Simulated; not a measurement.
# Calculated records

## Hf (model cell, started as body-centred cubic): the cell at rest

Symmetry: Im-3m, No. 229, cubic system. The conventional cell has a = 3.489 Å, b = 3.489 Å, c = 3.489 Å, α = 90.00°, β = 90.00°, γ = 90.00°. Hf has 8 Hf at 3.02 Å nearest.

```xyz
1
Lattice="-1.7446 1.7446 1.7446 1.7446 -1.7446 1.7446 1.7446 1.7446 -1.7446" Properties=species:S:1:pos:R:3 pbc="T T T"
Hf    0.0000    0.0000    0.0000
```

* method: DFT PBEsol, scalar-relativistic, plane waves, PAW; PAW set soft_1
* program: unnamed code
* settings of one run: cutoff 420 eV, 16×16×16 k-mesh, Methfessel-Paxton occupations, smearing width 0.2 eV, PAW set soft 1
* cost: 3 runs, 6.7 s in all on 8 threads of Arm Neoverse V1, shared host (the runs of this entry)
* notes: This is not the structure that Hf takes at ambient pressure and room temperature (hexagonal, No. 194); it is a model or a phase of other conditions. Spin-orbit coupling is left out, which can matter for the heavy elements here. The PAW files were made for PBE and serve the other functionals too. The starting cell was built on a prototype and not taken from a measurement, so the phase need not exist.
* space group after relaxation (within 0.01 Å): Im-3m
* lattice constant a: 3.489 Å
* lattice constant b: 3.489 Å
* lattice constant c: 3.489 Å
* volume per atom: 21.2 Å³

The forces vanish by symmetry and the pressure is 0.000 GPa, within the tolerances set. The cell now holds 21.24 Å³/atom. The relaxation keeps the symmetry of its start, so it says nothing on stability against lower symmetry.

[Logs are printed without paths, hosts, clocks, repeated set-up lines and the standing remarks that a program may print on its own settings, such as how far it seeks lower states.]

[Hosts, paths, dates, database ids (printed as entryN), source tags and the programs' standing remarks are cut or masked in the printed files.]
